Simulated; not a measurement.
# SrZrO3 (001), SrO faces on SrMoO3(001): work function and capacitance

Aim: how a film of SrZrO3 (001), SrO faces changes the work function of SrMoO3(001), and how thick it looks to a field.

Main program and level: unnamed code; plane-wave DFT, PBEsol, built-in PAW.

### Step 1. The structure

The cell holds 15 atoms: 3 Sr, 9 O and 3 Mo. Cell: a = 4.100 Å, b = 4.100 Å, c = 27.672 Å, α = 90.0°, β = 90.0°, γ = 90.0°. Vacuum lies along c.

As a file:

```cif
data_structure
_symmetry_space_group_name_H-M 'P 1'
_symmetry_Int_Tables_number 1
_cell_length_a 4.1000
_cell_length_b 4.1000
_cell_length_c 27.6724
_cell_angle_alpha 90.000
_cell_angle_beta 90.000
_cell_angle_gamma 90.000
_cell_volume 465.17
loop_
_atom_site_label
_atom_site_type_symbol
_atom_site_fract_x
_atom_site_fract_y
_atom_site_fract_z
_atom_site_occupancy
Sr1 Sr 0.00000 0.00000 0.32523 1
O2 O 0.50000 0.50000 0.32523 1
Mo3 Mo 0.50000 0.50000 0.39514 1
O4 O 0.00000 0.50000 0.39514 1
O5 O 0.50000 0.00000 0.39514 1
Sr6 Sr 0.00000 0.00000 0.46505 1
O7 O 0.50000 0.50000 0.46505 1
Mo8 Mo 0.50000 0.50000 0.53495 1
O9 O 0.00000 0.50000 0.53495 1
O10 O 0.50000 0.00000 0.53495 1
Sr11 Sr 0.00000 0.00000 0.60486 1
O12 O 0.50000 0.50000 0.60486 1
Mo13 Mo 0.50000 0.50000 0.67477 1
O14 O 0.00000 0.50000 0.67477 1
O15 O 0.50000 0.00000 0.67477 1
```

### Step 2. The bare metal

The metal alone, strained to the film's lattice, gives the work function from which the change is counted. The dipole correction removes the false field that a one-sided slab makes across the periodic vacuum, so each face gets a flat vacuum level of its own.

Input file input.yaml:

```yaml
crystal:
  lattice:
    - [4.1, 0.0, 0.0]
    - [0.0, 4.1, 0.0]
    - [0.0, 0.0, 27.672435347]
  atoms:
    - { symbol: Sr, position: [0.0, 0.0, 0.3252333915] }
    - { symbol: O, position: [0.5, 0.5, 0.3252333915] }
    - { symbol: Mo, position: [0.5, 0.5, 0.3951400349] }
    - { symbol: O, position: [0.0, 0.5, 0.3951400349] }
    - { symbol: O, position: [0.5, 0.0, 0.3951400349] }
    - { symbol: Sr, position: [0.0, 0.0, 0.4650466783] }
    - { symbol: O, position: [0.5, 0.5, 0.4650466783] }
    - { symbol: Mo, position: [0.5, 0.5, 0.5349533217] }
    - { symbol: O, position: [0.0, 0.5, 0.5349533217] }
    - { symbol: O, position: [0.5, 0.0, 0.5349533217] }
    - { symbol: Sr, position: [0.0, 0.0, 0.6048599651] }
    - { symbol: O, position: [0.5, 0.5, 0.6048599651] }
    - { symbol: Mo, position: [0.5, 0.5, 0.6747666085] }
    - { symbol: O, position: [0.0, 0.5, 0.6747666085] }
    - { symbol: O, position: [0.5, 0.0, 0.6747666085] }
kpoints:
  mp_grid: { grid: [8, 8, 1] }
hamiltonian:
  xc: pbesol
scf:
  occupations: { method: fermi_dirac, width: 0.1 }
  convergence: { dr2_threshold: 1.0e-09 }
efield:
  axis: 3
  dipole_correction: true
  ramp_position: 0.97
  ramp_width: 0.06
relax:
  f_tol: 0.01
  max_steps: 90
  constraints: [{ sites: [0, 1, 2, 3, 4, 5, 6] }]
output:
  write_potential: true
  write_density: true
  volumetric_format: npy
```

Run with:

```console
$ dft run input.yaml --threads 4 --pin off --max-ram 12288MiB --backend cpu --events-out ev --progress --plain --runs-dir out
```

Numbers of over 12 decimals in the logs are rounded to 6 here.

Log:

```text
Engine: dft, aarch64-unknown-linux-gnu
Pseudopotentials: kind: paw
Pseudopotential: Sr, paw, valence charge 10, recommended cutoff 420 eV (normal), Sr.paw
Pseudopotential: O, paw, valence charge 6, recommended cutoff 420 eV (normal), O.paw
Pseudopotential: Mo, paw, valence charge 14, recommended cutoff 420 eV (normal), Mo.paw
Functional definition: PBEsol
  exchange = pbesol_x
  correlation = pbesol_c
Crystal: 15 atoms, lattice volume = 465.174 Å³
Basis set: ecut = 420 eV, 9109 PW (Γ), exchange–correlation on 60×60×384 points (8 copies of the dense FFT grid, shifted against one another)
Bands: 78, of which v1, the nominal top of the filled ones, is band 63 counted from 1 (62 counted from 0)
Symmetry: 8 space group operations
Space group: P4mm (ITA 99), of the structure as read, at distance tolerance 7.7e-5 Å
k-points: 15 of 64
Non-local potential: Sr, projectors of the file, l = 0: 3, l = 1: 2, l = 2: 2
Non-local potential: O, projectors of the file, l = 0: 2, l = 1: 2, l = 2: 1
Non-local potential: Mo, projectors of the file, l = 0: 3, l = 1: 2, l = 2: 2, l = 3: 1
PAW form: soft (Blöchl's): semilocal exchange-correlation on the pseudo side does not see the compensation charge
PAW frozen core: Sr, regenerated for the run's functional, and the local potential with it (the file was generated under x = pbe(κ = 0.804, μ = 0.219515), c = pbe(β = 0.066725))
PAW frozen core: O, regenerated for the run's functional, and the local potential with it (the file was generated under x = pbe(κ = 0.804, μ = 0.219515), c = pbe(β = 0.066725))
PAW frozen core: Mo, regenerated for the run's functional, and the local potential with it (the file was generated under x = pbe(κ = 0.804, μ = 0.219515), c = pbe(β = 0.066725))
PAW one-centre angular grid: Sr, 110 points (default); XC on 64 Gauss nodes
PAW one-centre angular grid: O, 110 points (default); XC on 64 Gauss nodes
PAW one-centre angular grid: Mo, 590 points (default); XC on 64 Gauss nodes
Initial density: superposition of atomic densities (neutral atoms: chi_scale 0, normalization atom), corrected by the library's trained network
Initial wavefunctions: pseudopotential atomic-orbital guess
Functional: x = pbesol(κ = 0.804, μ = 0.123457), c = pbesol(β = 0.046)
SCF iter   1: F=—  HF=-30227.514563 eV  |F-HF|=—  |Δ(HF+E_count)|=         —  Δρ=1.15e-2  dr2=5.90e-1  ethr=1.77e-3  p=-0.107 e·Å  D=-4.15e-2 V/Å  ΔV_dip=1.15 eV  dr2_dipole=1.14e-2  V_vac-E_F(+/−)=3.21/2.06 eV  ⟨swp⟩=13.7  Hψ=7040  notcnv=0  defer=1
efield: sawtooth ramp at fractional position 0.9700 (set: `efield.ramp_position`, or a place that a band, a saddle search or an elastic batch's reference lends), width 0.0600; the density the first Hamiltonian is built on has a dipole p = -0.107 e·Å; the dipole correction subtracts the counter field D = -4.15e-2 V/Å, which shifts the + side's vacuum level by +1.15 eV against the − side's; the planar-averaged density in the ramp window peaks in size at 2.1e-5 e/Å³
preconditioner: auto → LDOS  [metal: Δε(μ)=0.111 eV  Ē_g=11.875 eV  σ=0.100 eV  W_gap=0.26  n_scr=82 (ndim 8)  ℏωp=16.9 eV  f_vac=0.541  D(μ)=6.09/eV (n_scr^D=16)  β→1.0]
SCF iter   2: F=—  HF=-30227.487549 eV  |F-HF|=—  |Δ(HF+E_count)|=   2.70e-2  Δρ=1.06e-2  dr2=4.10e-1  ethr=4.68e-4  p=-0.114 e·Å  D=-4.43e-2 V/Å  ΔV_dip=1.23 eV  dr2_dipole=1.72e-5  V_vac-E_F(+/−)=3.33/2.10 eV  ⟨swp⟩=3.4  Hψ=2378  notcnv=0  defer=13
SCF iter   3: F=—  HF=-30227.398213 eV  |F-HF|=—  |Δ(HF+E_count)|=   8.93e-2  Δρ=1.35e-3  dr2=7.44e-3  ethr=3.26e-4  p=-0.106 e·Å  D=-4.13e-2 V/Å  ΔV_dip=1.14 eV  dr2_dipole=4.80e-5  V_vac-E_F(+/−)=3.24/2.09 eV  ⟨swp⟩=2.5  Hψ=2098  notcnv=0  defer=13
SCF iter   4: F=—  HF=-30227.397417 eV  |F-HF|=—  |Δ(HF+E_count)|=   7.96e-4  Δρ=4.90e-4  dr2=1.37e-3  ethr=5.91e-6  p=-0.104 e·Å  D=-4.06e-2 V/Å  ΔV_dip=1.12 eV  dr2_dipole=4.47e-5  V_vac-E_F(+/−)=3.22/2.10 eV  ⟨swp⟩=2.6  Hψ=2027  notcnv=0  defer=13
SCF iter   5: F=—  HF=-30227.397506 eV  |F-HF|=—  |Δ(HF+E_count)|=   8.87e-5  Δρ=1.19e-4  dr2=1.04e-4  ethr=1.08e-6  p=-0.103 e·Å  D=-4.01e-2 V/Å  ΔV_dip=1.11 eV  dr2_dipole=3.40e-6  V_vac-E_F(+/−)=3.22/2.11 eV  ⟨swp⟩=2.1  Hψ=1737  notcnv=0  defer=13
SCF iter   6: F=—  HF=-30227.397612 eV  |F-HF|=—  |Δ(HF+E_count)|=   1.06e-4  Δρ=3.86e-5  dr2=2.19e-5  ethr=8.25e-8  p=-0.102 e·Å  D=-3.98e-2 V/Å  ΔV_dip=1.10 eV  dr2_dipole=1.37e-5  V_vac-E_F(+/−)=3.21/2.11 eV  ⟨swp⟩=2.3  Hψ=1666  notcnv=0  defer=13
SCF iter   7: F=—  HF=-30227.397816 eV  |F-HF|=—  |Δ(HF+E_count)|=   2.04e-4  Δρ=1.43e-5  dr2=1.03e-5  ethr=1.74e-8  p=-0.102 e·Å  D=-3.95e-2 V/Å  ΔV_dip=1.09 eV  dr2_dipole=8.18e-6  V_vac-E_F(+/−)=3.21/2.12 eV  ⟨swp⟩=2.2  Hψ=2054  notcnv=0  defer=13
SCF iter   8: F=—  HF=-30227.398579 eV  |F-HF|=—  |Δ(HF+E_count)|=   7.63e-4  Δρ=1.47e-5  dr2=1.57e-6  ethr=8.15e-9  p=-0.101 e·Å  D=-3.91e-2 V/Å  ΔV_dip=1.08 eV  dr2_dipole=8.45e-8  V_vac-E_F(+/−)=3.21/2.13 eV  ⟨swp⟩=2.5  Hψ=1409  notcnv=0  defer=13
SCF iter   9: F=—  HF=-30227.398579 eV  |F-HF|=—  |Δ(HF+E_count)|=   4.46e-7  Δρ=3.93e-6  dr2=2.58e-7  ethr=1.25e-9  p=-0.100 e·Å  D=-3.90e-2 V/Å  ΔV_dip=1.08 eV  dr2_dipole=4.02e-8  V_vac-E_F(+/−)=3.21/2.13 eV  ⟨swp⟩=2.3  Hψ=1641  notcnv=0  defer=13
SCF iter  10: F=—  HF=-30227.398580 eV  |F-HF|=—  |Δ(HF+E_count)|=   2.73e-7  Δρ=3.12e-6  dr2=1.86e-7  ethr=2.05e-10  p=-0.100 e·Å  D=-3.90e-2 V/Å  ΔV_dip=1.08 eV  dr2_dipole=3.77e-8  V_vac-E_F(+/−)=3.21/2.13 eV  ⟨swp⟩=2.6  Hψ=1877  notcnv=0  defer=13
SCF iter  11: F=—  HF=-30227.398580 eV  |F-HF|=—  |Δ(HF+E_count)|=   5.72e-8  Δρ=1.08e-6  dr2=3.17e-8  ethr=1.48e-10  p=-0.100 e·Å  D=-3.90e-2 V/Å  ΔV_dip=1.08 eV  dr2_dipole=1.51e-8  V_vac-E_F(+/−)=3.21/2.13 eV  ⟨swp⟩=2.5  Hψ=1343  notcnv=0  defer=13
SCF iter  12: F=—  HF=-30227.398580 eV  |F-HF|=—  |Δ(HF+E_count)|=   7.25e-9  Δρ=5.81e-7  dr2=2.56e-9  ethr=2.52e-11  p=-0.100 e·Å  D=-3.90e-2 V/Å  ΔV_dip=1.08 eV  dr2_dipole=2.82e-10  V_vac-E_F(+/−)=3.21/2.13 eV  ⟨swp⟩=2.6  Hψ=1848  notcnv=0  defer=13
SCF iter  13: F=-30227.398580 eV  HF=-30227.398580 eV  |F-HF|=3.75e-10  |Δ(HF+E_count)|=  4.73e-11  Δρ=2.03e-7  dr2=2.41e-10  ethr=1.00e-12  p=-0.100 e·Å  D=-3.90e-2 V/Å  ΔV_dip=1.08 eV  dr2_dipole=1.07e-12  V_vac-E_F(+/−)=3.21/2.13 eV  ⟨swp⟩=9.5  Hψ=8019  notcnv=0
[...]
SCF 3 converged in 9 iterations: F = -30227.541793 eV  dr2 = 7.98e-10
relax step   3: F+E_penalty+E_count = -30227.54179297 eV  Δ(F+E_penalty+E_count) = -1.999e-2 eV  max|allowed force component| = 1.441e-1 eV/Å  Δτ_max = 0.0506 Å  (9 SCF iters, accepted)
[...]
relax step   4: F+E_penalty+E_count = -30227.54301173 eV  Δ(F+E_penalty+E_count) = -1.219e-3 eV  max|allowed force component| = 4.217e-2 eV/Å  Δτ_max = 0.0077 Å  (8 SCF iters, accepted)
SCF iter   1: F=—  HF=-30227.542179 eV  |F-HF|=—  |Δ(HF+E_count)|=         —  Δρ=1.57e-4  dr2=2.47e-4  ethr=2.11e-6  p=-0.093 e·Å  D=-3.62e-2 V/Å  ΔV_dip=1.00 eV  dr2_dipole=2.88e-5  V_vac-E_F(+/−)=3.13/2.13 eV  ⟨swp⟩=2.3  Hψ=1912  notcnv=0  defer=13
efield: sawtooth ramp at fractional position 0.9700 (set: `efield.ramp_position`, or a place that a band, a saddle search or an elastic batch's reference lends), width 0.0600; the density the first Hamiltonian is built on has a dipole p = -0.093 e·Å; the dipole correction subtracts the counter field D = -3.62e-2 V/Å, which shifts the + side's vacuum level by +1.00 eV against the − side's; the planar-averaged density in the ramp window peaks in size at 9.8e-6 e/Å³
preconditioner: auto → LDOS  [metal: Δε(μ)=0.095 eV  Ē_g=11.983 eV  σ=0.100 eV  W_gap=0.23  n_scr=82 (ndim 8)  ℏωp=16.9 eV  f_vac=0.545  D(μ)=6.48/eV (n_scr^D=24)  β→1.0]
SCF iter   2: F=—  HF=-30227.542141 eV  |F-HF|=—  |Δ(HF+E_count)|=   3.82e-5  Δρ=8.54e-5  dr2=1.01e-4  ethr=1.96e-7  p=-0.093 e·Å  D=-3.62e-2 V/Å  ΔV_dip=1.00 eV  dr2_dipole=1.73e-5  V_vac-E_F(+/−)=3.13/2.13 eV  ⟨swp⟩=2.0  Hψ=1899  notcnv=0  defer=13
SCF iter   3: F=—  HF=-30227.542132 eV  |F-HF|=—  |Δ(HF+E_count)|=   9.41e-6  Δρ=2.33e-5  dr2=8.77e-6  ethr=8.04e-8  p=-0.093 e·Å  D=-3.62e-2 V/Å  ΔV_dip=1.00 eV  dr2_dipole=2.45e-6  V_vac-E_F(+/−)=3.13/2.13 eV  ⟨swp⟩=2.0  Hψ=1875  notcnv=0  defer=13
SCF iter   4: F=—  HF=-30227.543102 eV  |F-HF|=—  |Δ(HF+E_count)|=   9.70e-4  Δρ=1.19e-5  dr2=1.12e-6  ethr=6.96e-9  p=-0.093 e·Å  D=-3.62e-2 V/Å  ΔV_dip=1.00 eV  dr2_dipole=1.77e-7  V_vac-E_F(+/−)=3.13/2.13 eV  ⟨swp⟩=2.1  Hψ=2081  notcnv=0  defer=13
SCF iter   5: F=—  HF=-30227.543102 eV  |F-HF|=—  |Δ(HF+E_count)|=   1.31e-7  Δρ=2.88e-6  dr2=4.44e-8  ethr=8.92e-10  p=-0.093 e·Å  D=-3.62e-2 V/Å  ΔV_dip=1.00 eV  dr2_dipole=5.60e-9  V_vac-E_F(+/−)=3.13/2.13 eV  ⟨swp⟩=2.0  Hψ=2090  notcnv=0  defer=13
SCF iter   6: F=—  HF=-30227.543102 eV  |F-HF|=—  |Δ(HF+E_count)|=   1.03e-7  Δρ=9.61e-7  dr2=7.96e-9  ethr=3.53e-11  p=-0.093 e·Å  D=-3.62e-2 V/Å  ΔV_dip=1.00 eV  dr2_dipole=9.27e-10  V_vac-E_F(+/−)=3.13/2.13 eV  ⟨swp⟩=2.3  Hψ=1687  notcnv=0  defer=13
SCF iter   7: F=-30227.543102 eV  HF=-30227.543102 eV  |F-HF|=4.40e-10  |Δ(HF+E_count)|=   1.64e-9  Δρ=3.39e-7  dr2=7.29e-10  ethr=1.00e-12  p=-0.093 e·Å  D=-3.62e-2 V/Å  ΔV_dip=1.00 eV  dr2_dipole=3.60e-11  V_vac-E_F(+/−)=3.13/2.13 eV  ⟨swp⟩=7.7  Hψ=8257  notcnv=0
SCF 5 converged in 7 iterations: F = -30227.543102 eV  dr2 = 7.29e-10
relax step   5: F+E_penalty+E_count = -30227.54310208 eV  Δ(F+E_penalty+E_count) = -9.035e-5 eV  max|allowed force component| = 3.891e-3 eV/Å  Δτ_max = 0.0032 Å  (7 SCF iters, accepted)
NSCF: frozen V_eff on 15 k-points
the band table was solved once a step of the walk had ended and its energy, with any forces and stress, was formed, with the checks that follow a solve (6163 applications of the Hamiltonian). They found nothing against the state; the energy, forces and stress were not computed again (output.eigenvalues in the input reference)
WARN: The output density's exchange-correlation potential varies sharply where the density is thin. Do not read a vacuum level from v_tot or v_xc, or from such a field of the output density. On a cell that repeats whose density bears no net charge and no dipole along the vacuum's axis use v_es (v_loc + v_h of the components); under efield.dipole_correction with no amplitude use v_es + v_field, which holds any externa [...]
SCF converged after 7 iterations
Free energy (F): -30227.543102 eV
Harris-Foulkes:  -30227.543102 eV  (|F-HF|=4.40e-10)
Internal energy: -30227.322415 eV  (E = F + TS)
E sigma→0 (E₀):  -30227.432758 eV
Entropy (-TS):   -0.220687 eV (-14.712 meV/atom)
Fermi energy:    3.952699 eV
Dipole field:    D = -0.036165 V/Å  (p = -0.092971 e·Å, saw-weighted, corrected)
Work function:   Φ+ = 3.1310 eV   Φ− = 2.1300 eV
Levels:          The Fermi level and band energies are counted from a zero that moves with the ramp; work functions are not
--- Per-component energies (eV) ---
  E_band       = -1720.658262
  E_kinetic    = 3611.371215
  E_local      = -143586.480990  (includes V_loc(G=0)·N_el)
  E_nonlocal   = 1473.482410
  E_hartree    = 69829.142348
  E_xc         = -1711.576725
  E_vxc        = -2003.137052  (∫ρ·V_xc dr)
  E_paw        = -18731.282334  (= ΣΔE_a)
  E_vpaw       = -875.219309  (= ΣTr[D̂ρ^β])
  E_aug_tail   = 0.021895  (compensation charges beyond the density's cutoff)
  E_efield     = 0.001681  (sawtooth field / dipole correction)
  E_vefield    = 1.021720  (∫n·V_field dr)
  E_ewald      = 58886.649554
  E_core_change = 1.348531  (= ΣΔE_core)
  E_smearing   = -0.220687  (= −TS)
  E_closure    = -0.000000  (closes the sum)
  Σ components = -30227.543102   (vs F -30227.543102, Δ=0.00e0)
--- Forces (eV/Å), atoms counted from 1 ---
  atom   1  Sr     0.00000000     0.00000000     1.26830029
  atom   2  O     -0.00000000     0.00000000    -0.94094649
  atom   3  Mo    -0.00000000     0.00000000    -0.53063421
  atom   4  O     -0.00000000     0.00000000    -0.06809991
  atom   5  O     -0.00000000    -0.00000000    -0.06809991
  atom   6  Sr     0.00000000     0.00000000     0.25849605
  atom   7  O      0.00000000     0.00000000     0.07879605
  atom   8  Mo     0.00000000    -0.00000000     0.00170626
  atom   9  O     -0.00000000     0.00000000     0.00015047
  atom  10  O      0.00000000     0.00000000     0.00015047
  atom  11  Sr     0.00000000     0.00000000     0.00238021
  atom  12  O     -0.00000000    -0.00000000    -0.00196950
  atom  13  Mo     0.00000000     0.00000000     0.00389087
  atom  14  O      0.00000000    -0.00000000    -0.00206125
  atom  15  O     -0.00000000     0.00000000    -0.00206125
  max |Σ_I F_I| component: 1.84e-6 eV/Å
--- Band table (eV; the first three rows and the last of 15) ---
  k-point 0: bands = [... 59 lower, 0.5262, 2.0995, 2.2637, 2.4690, 2.5519, 2.5519, 3.7043, 3.7043, ... 11 higher]
  k-point 1: bands = [... 59 lower, 0.3273, 2.4993, 2.5782, 2.6846, 2.8406, 2.8918, 3.7156, 3.7372, ... 11 higher]
  k-point 2: bands = [... 59 lower, 0.4778, 2.5845, 3.3604, 3.4924, 3.5233, 3.7080, 3.7564, 4.0359, ... 11 higher]
  k-point 14: bands = [... 59 lower, 1.1747, 4.5956, 4.5956, 5.0085, 5.0085, 5.1731, 5.3742, 5.5613, ... 11 higher]
--- Relaxed structure (5 steps of the walk, 5 accepted, 0 SCFs on fresh bases) ---
  F+E_penalty+E_count = -30227.54310208 eV   max|allowed force component| = 3.891e-3 eV/Å
  atoms:
    - { symbol: Sr, position: [0.0, 0.0, 0.325233] }
    - { symbol: O, position: [0.5, 0.5, 0.325233] }
    - { symbol: Mo, position: [0.5, 0.5, 0.395140] }
    - { symbol: O, position: [0.0, 0.5, 0.395140] }
    - { symbol: O, position: [0.5, 0.0, 0.395140] }
    - { symbol: Sr, position: [0.0, 0.0, 0.465047] }
    - { symbol: O, position: [0.5, 0.5, 0.465047] }
    - { symbol: Mo, position: [0.5, 0.5, 0.534109] }
    - { symbol: O, position: [-1.7275413894451337e-18, 0.5, 0.533636] }
    - { symbol: O, position: [0.5, 0.0, 0.533636] }
    - { symbol: Sr, position: [9.713818005948445e-18, 0, 0.612268] }
    - { symbol: O, position: [0.5, 0.5, 0.603834] }
    - { symbol: Mo, position: [0.5, 0.5, 0.671394] }
    - { symbol: O, position: [-2.634147273284598e-18, 0.5, 0.672758] }
    - { symbol: O, position: [0.5, 0, 0.672758] }
```

Wall time 81 s (4 threads of Arm Neoverse V1, shared host); peak memory 1.2 GiB; 5.3 min of CPU time.

This run has no spin polarisation, although Mo can carry a moment.

The steps of the relaxation:

```csv
step,energy less that of the first step (eV),largest force component (eV/Å)
1,0.0000,1.8083
2,-0.1232,0.5247
3,-0.1432,0.1441
4,-0.1444,0.0422
5,-0.1445,0.0039
```

The run keeps the 8 symmetry operations that it works with, so distortions that break them were not tested.

The atoms that moved most (Å):

```csv
atom,dx,dy,dz,length
Sr11,0.000,0.000,0.205,0.205
Mo13,0.000,0.000,-0.093,0.093
O15,0.000,0.000,-0.056,0.056
O14,0.000,0.000,-0.056,0.056
O10,0.000,0.000,-0.036,0.036
O9,0.000,0.000,-0.036,0.036
O12,0.000,0.000,-0.028,0.028
Mo8,0.000,0.000,-0.023,0.023
```

Final coordinates:

```cif
data_structure
_symmetry_space_group_name_H-M 'P 1'
_symmetry_Int_Tables_number 1
_cell_length_a 4.1000
_cell_length_b 4.1000
_cell_length_c 27.6724
_cell_angle_alpha 90.000
_cell_angle_beta 90.000
_cell_angle_gamma 90.000
_cell_volume 465.17
loop_
_atom_site_label
_atom_site_type_symbol
_atom_site_fract_x
_atom_site_fract_y
_atom_site_fract_z
_atom_site_occupancy
Sr1 Sr 0.00000 0.00000 0.32523 1
O2 O 0.50000 0.50000 0.32523 1
Mo3 Mo 0.50000 0.50000 0.39514 1
O4 O 0.00000 0.50000 0.39514 1
O5 O 0.50000 0.00000 0.39514 1
Sr6 Sr 0.00000 0.00000 0.46505 1
O7 O 0.50000 0.50000 0.46505 1
Mo8 Mo 0.50000 0.50000 0.53411 1
O9 O 0.00000 0.50000 0.53364 1
O10 O 0.50000 0.00000 0.53364 1
Sr11 Sr 0.00000 0.00000 0.61227 1
O12 O 0.50000 0.50000 0.60383 1
Mo13 Mo 0.50000 0.50000 0.67139 1
O14 O 0.00000 0.50000 0.67276 1
O15 O 0.50000 0.00000 0.67276 1
```

This step gave:

```yaml
energy_at_zero_smearing: -30227.4328 eV
work_function_upper_face: 3.131 eV
work_function_lower_face: 2.130 eV
dipole_along_the_normal: -0.09297 e·Å
step_between_the_vacuum_levels: 1.001 eV
```

Running mean over 3.869 and then 4.1 Å of the planar mean; the ramp of the sawtooth is left out. Table of electron's electrostatic potential energy less the Fermi level by z:

```csv
z (Å),electron's electrostatic potential energy less the Fermi level (eV)
4,2.02
5,1.64
6,0.407
7,-1.34
8,-3.87
9,-6.34
10,-7.96
11,-9.05
12,-9.27
13,-9.11
14,-8.99
15,-8.97
16,-8.89
17,-8.45
18,-7.09
19,-4.77
20,-1.88
21,0.655
22,2.26
23,3.05
24,3.12
```

The relaxation took 5 steps and lowered the energy by 0.14 eV; the largest force on the free atoms ends at 0.0039 eV/Å.

The work function of the upper face is 3.13 eV.

(Part 1 of 5 ends here.)

[Logs are printed without paths, hosts, clocks, repeated set-up lines and the standing remarks that a program may print on its own settings, such as how far it seeks lower states.]

[Hosts, paths, dates, database ids (printed as entryN), source tags and the programs' standing remarks are cut or masked in the printed files.]

[Maps of the electrostatic potential energy from the program leave out the sawtooth potential of an applied field or a dipole correction, so their vacuum need not be flat; planar profiles and work functions include it.]
